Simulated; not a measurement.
# HfSeS monolayer, Janus under uniaxial strain along a, the zigzag direction, with the width clamped, part 2 of 2

Aim: how do the optical modes of HfSeS monolayer, Janus shift and split under this strain?

DFT LDA, scalar-relativistic, plane waves, PAW; PAW set soft_1.

So far, highest optical mode at the zone centre (no LO-TO term) (cm⁻¹): step 5 (zone-centre response at rest) 312.

## Step 7: Zone-centre modes of the member: uniaxial strain of +5 % along a, the zigzag direction, with the width clamped

The zone-centre modes follow for uniaxial strain of +5 % along a, the zigzag direction, with the width clamped.

The input, input.yaml:

```yaml
crystal:
  lattice:
    - [3.8000272774, 0.0, 0.0]
    - [-1.9000136387, 3.1342096735, 0.0]
    - [0.0, 0.0, 30.0]
  atoms:
    - { symbol: Hf, position: [-0.0008816778, -0.0017633557, 0.3348731422] }
    - { symbol: S, position: [0.3375598373, 0.6751196745, 0.3794154238] }
    - { symbol: Se, position: [0.6633218406, 0.3266436812, 0.2823781007] }
  periodic: [true, true, false]
kpoints:
  mp_grid: { grid: [12, 12, 1] }
hamiltonian:
  xc: lda
  pseudopotentials: { kind: paw, paw: { folder: soft_1 }, xc_functional: pbe }
scf:
  occupations: { method: fixed }
output:
  eigenvalues: true
phonons:
  method: dfpt
```

Command:

```bash
$ dft run input.yaml --threads 8 --pin off --max-ram 16384MiB --backend cpu --events-out ev --progress --plain --runs-dir out
```

Wall time 83 s (8 threads of Arm Neoverse V1, shared host); peak memory 1.9 GiB; 10 min of CPU time.

Numbers from this step:

```
sum-rule residual before enforcement                    : 5.94e-5 eV/Å²
point group                                             : m
highest optical mode at the zone centre (no LO-TO term) : 296.8 cm⁻¹
lowest optical zone-centre mode                         : 100.2 cm⁻¹
```

Without the LO-TO term. Patterns of degenerate modes are one choice out of their space. The modes at Γ (shares of kinetic energy by element, %):

| mode | frequency (cm⁻¹) | symmetry | Hf % | S % | Se % |
| --- | --- | --- | --- | --- | --- |
| 1 | 0.0 | acoustic | 62 | 11 | 27 |
| 2 | 0.0 | acoustic | 62 | 11 | 27 |
| 3 | 0.0 | acoustic | 62 | 11 | 27 |
| 4 | 100.2 | A'' | 36 | 4 | 60 |
| 5 | 110.2 | A' | 36 | 4 | 60 |
| 6 | 213.7 | A' | 24 | 3 | 72 |
| 7 | 223.3 | A'' | 2 | 85 | 13 |
| 8 | 228.3 | A' | 3 | 85 | 13 |
| 9 | 296.8 | A' | 14 | 86 | 0 |

The lowest optical mode is real, 100 cm⁻¹, and the highest lies at 296.8 cm⁻¹.

For the highest optical mode at the zone centre (no LO-TO term), step 5 gave 312 cm⁻¹; this run, with strain 5 %, gives 297 cm⁻¹ (-5 %).

## Step 8: A member of the series: uniaxial strain of -3 % along a, the zigzag direction, with the width clamped

The cell takes a uniaxial strain of -3 % along a, the zigzag direction, with the width clamped. The cell is held, and the atoms relax in it.

input.yaml, the sections that differ from step 7:

```yaml
crystal:
  lattice:
    - [3.5105013894, 0.0, 0.0]
    - [-1.7552506947, 3.1342096735, 0.0]
    - [0.0, 0.0, 30.0]
  atoms:
    - { symbol: Hf, position: [0.000333457, 0.0006669139, 0.3347522198] }
    - { symbol: S, position: [0.3314896634, 0.6629793267, 0.3814159173] }
    - { symbol: Se, position: [0.6681768797, 0.3363537594, 0.2804985296] }
  periodic: [true, true, false]
scf:
  occupations: { method: gaussian, width: 0.02 }
output:
  forces: true
  stress: true
  eigenvalues: true
relax:
  adjacent_minimum: "off"
  f_tol: 0.001
  max_steps: 60
# kpoints, hamiltonian: as in step 7
# phonons: removed
```

Elapsed: 37 s, on 8 threads; peak memory 1 GiB.

Step by step:

```
step  energy less that of the first step (eV)  largest force component (eV/Å)
   1                                   0.0000                          0.1070
   2                                   0.0005                          0.1737
   3                                  -0.0011                          0.0109
   4                                  -0.0011                          0.0050
   5                                  -0.0011                          0.0013
   6                                  -0.0011                          0.0000
```

Relaxation step 2 was tried and not accepted.

The run keeps the 2 symmetry operations that it works with, so distortions that break them were not tested.

The atoms that moved most (Å):

| atom | dx | dy | dz | length |
| --- | --- | --- | --- | --- |
| S2 | 0.000 | -0.006 | 0.008 | 0.010 |
| Se3 | 0.000 | 0.005 | -0.008 | 0.009 |

Final coordinates:

```xyz
3
Lattice="3.5105 0.0000 0.0000 -1.7553 3.1342 0.0000 0.0000 0.0000 30.0000" Properties=species:S:1:pos:R:3
Hf    0.0000    0.0031   10.0423
S     0.0000    2.0719   11.4507
Se    1.7553    1.0592    8.4070
```

Numbers from this step:

```
gap on the k-mesh : 0.1611 eV
area per atom     : 3.668 Å²
```

The largest force component left is 0.12 meV/Å.

## Step 9: Modes of this member: uniaxial strain of -3 % along a, the zigzag direction, with the width clamped

The zone-centre modes follow for uniaxial strain of -3 % along a, the zigzag direction, with the width clamped.

input.yaml, the sections that differ from step 8:

```yaml
crystal:
  lattice:
    - [3.5105013894, 0.0, 0.0]
    - [-1.7552506947, 3.1342096735, 0.0]
    - [0.0, 0.0, 30.0]
  atoms:
    - { symbol: Hf, position: [0.0004955819, 0.0009911639, 0.3347436275] }
    - { symbol: S, position: [0.3305367273, 0.6610734546, 0.3816910818] }
    - { symbol: Se, position: [0.6689676908, 0.3379353816, 0.2802319573] }
  periodic: [true, true, false]
output:
  eigenvalues: true
phonons:
  method: dfpt
# kpoints, hamiltonian, scf: as in step 8
# relax: removed
```

Wall time 72 s (8 threads); peak memory 1.8 GiB; 8.9 min of CPU time.

This step gave:

```
sum-rule residual before enforcement                    : 3.64e-5 eV/Å²
highest optical mode at the zone centre (no LO-TO term) : 322.0 cm⁻¹
lowest optical zone-centre mode                         : 104.3 cm⁻¹
```

Without the LO-TO term. Patterns of degenerate modes are one choice out of their space. The modes at Γ (shares of kinetic energy by element, %):

```csv
mode,frequency (cm⁻¹),symmetry,Hf %,S %,Se %
1,0.0,acoustic,62,11,27
2,0.0,acoustic,62,11,27
3,0.0,acoustic,62,11,27
4,104.3,A'',35,3,62
5,107.2,A',35,3,62
6,228.1,A',23,4,72
7,231.6,A'',3,86,11
8,232.1,A',3,86,11
9,322.0,A',15,85,0
```

The lowest optical mode is real, 104 cm⁻¹, and the highest lies at 322.0 cm⁻¹.

## Step 10: The series together

The members are set side by side, also those not shown above.

Energies are extrapolated to zero smearing, and E0 is that at rest; the cell is clamped and the atoms are relaxed. State of the crystal along the series:

```
strain (%)  E - E0 (meV/atom)  gap on mesh (eV)
        -3              9.006            0.1611
        -2              3.925            0.2896
        -1             0.9624            0.4106
         0                  0            0.5244
         1             0.9275            0.5597
         2              3.639            0.5955
         3              8.032            0.6312
         4              14.01             0.667
         5              21.49            0.7028
```

Optical modes are counted from below at rest and tracked from member to member by their patterns, and modes that stay within 0.3 cm⁻¹ of each other stand once; labels, where given, are those at rest, then, where named, those of the strained cell; the cell is clamped and the atoms are relaxed. Optical modes along the series:

```
strain (%)  optical mode 1 E to A'' single part (cm⁻¹)  optical mode 2 E to A' single part (cm⁻¹)  optical mode 3 A1 to A' (cm⁻¹)  optical mode 4 E to A'' single part (cm⁻¹)  optical mode 5 E to A' single part (cm⁻¹)  optical mode 6 A1 to A' (cm⁻¹)
        -3                                       104.3                                      107.2                           228.1                                       231.6                                      232.1                             322
        -2                                       107.2                                      107.9                           226.3                                       231.7                                      231.6                           318.7
        -1                                       108.6                                      108.6                           224.5                                       231.4                                      231.1                           315.5
         0                                       109.1                                      109.1                           222.7                                       230.7                                      230.7                           312.2
         1                                       108.7                                      109.5                           220.8                                       229.8                                      230.3                             309
         2                                       107.5                                      109.9                             219                                       228.6                                      229.8                           305.9
         3                                       105.7                                      110.1                           217.2                                       227.1                                      229.4                           302.7
         4                                       103.3                                      110.2                           215.4                                       225.3                                      228.9                           299.7
         5                                       100.2                                      110.2                           213.7                                       223.3                                      228.3                           296.8
```

Value and slope at zero strain of a cubic (a lower polynomial where under five rows exist) through the rows within 2 % of rest. Slopes at rest:

```csv
mode,frequency (cm⁻¹),shift per percent of strain (cm⁻¹)
optical mode 1 E to A'' single part,109.1,-0.01
optical mode 2 E to A' single part,109.1,0.48
optical mode 3 A1 to A',222.7,-1.84
optical mode 4 E to A'' single part,230.7,-0.81
optical mode 5 E to A' single part,230.7,-0.41
optical mode 6 A1 to A',312.2,-3.23
```

## Step 11: Outcome

```yaml
members: 9
highest_optical_mode_at_the_zone_centre_no_lo_to_term_at_rest: 312.2 cm⁻¹
optical_mode_3_a1_to_a_shift_per_percent: -1.84 cm⁻¹
optical_mode_4_e_to_a_single_part_shift_per_percent: -0.81 cm⁻¹
optical_mode_5_e_to_a_single_part_shift_per_percent: -0.41 cm⁻¹
optical_mode_6_a1_to_a_shift_per_percent: -3.23 cm⁻¹
```

The strain lowers the symmetry: the level at 230.7 cm⁻¹ splits, into 223.3 and 228.3 cm⁻¹ at +5 %. Within 2 % of rest optical mode 1 E to A'' single part and optical mode 4 E to A'' single part bend away from a straight line, so a single slope holds only near rest. The fastest shift in the table of slopes is -3.2 cm⁻¹ for each percent (optical mode 6 A1 to A'). The width is clamped, so the contraction across the strain that a free sheet shows is left out. These are harmonic frequencies at zero temperature: anharmonic shifts, linewidths and thermal expansion are left out. Spin-orbit coupling is left out, which can matter for the heavy elements here. The starting cell was built on a prototype and not taken from a measurement. The PAW files were made for PBE; the program adapts parts of them to the functional of the run, but their partial waves stay those of PBE, an approximation that was not tested in this session. Only the zone centre was solved, so an instability at another wavevector cannot show here. In a sheet the LO-TO splitting vanishes at the zone centre, so no such term is missing here.

[Logs are printed without paths, hosts, clocks, repeated set-up lines and the standing remarks that a program may print on its own settings, such as how far it seeks lower states.]

[Hosts, paths, dates, database ids (printed as entryN), source tags and the programs' standing remarks are cut or masked in the printed files.]
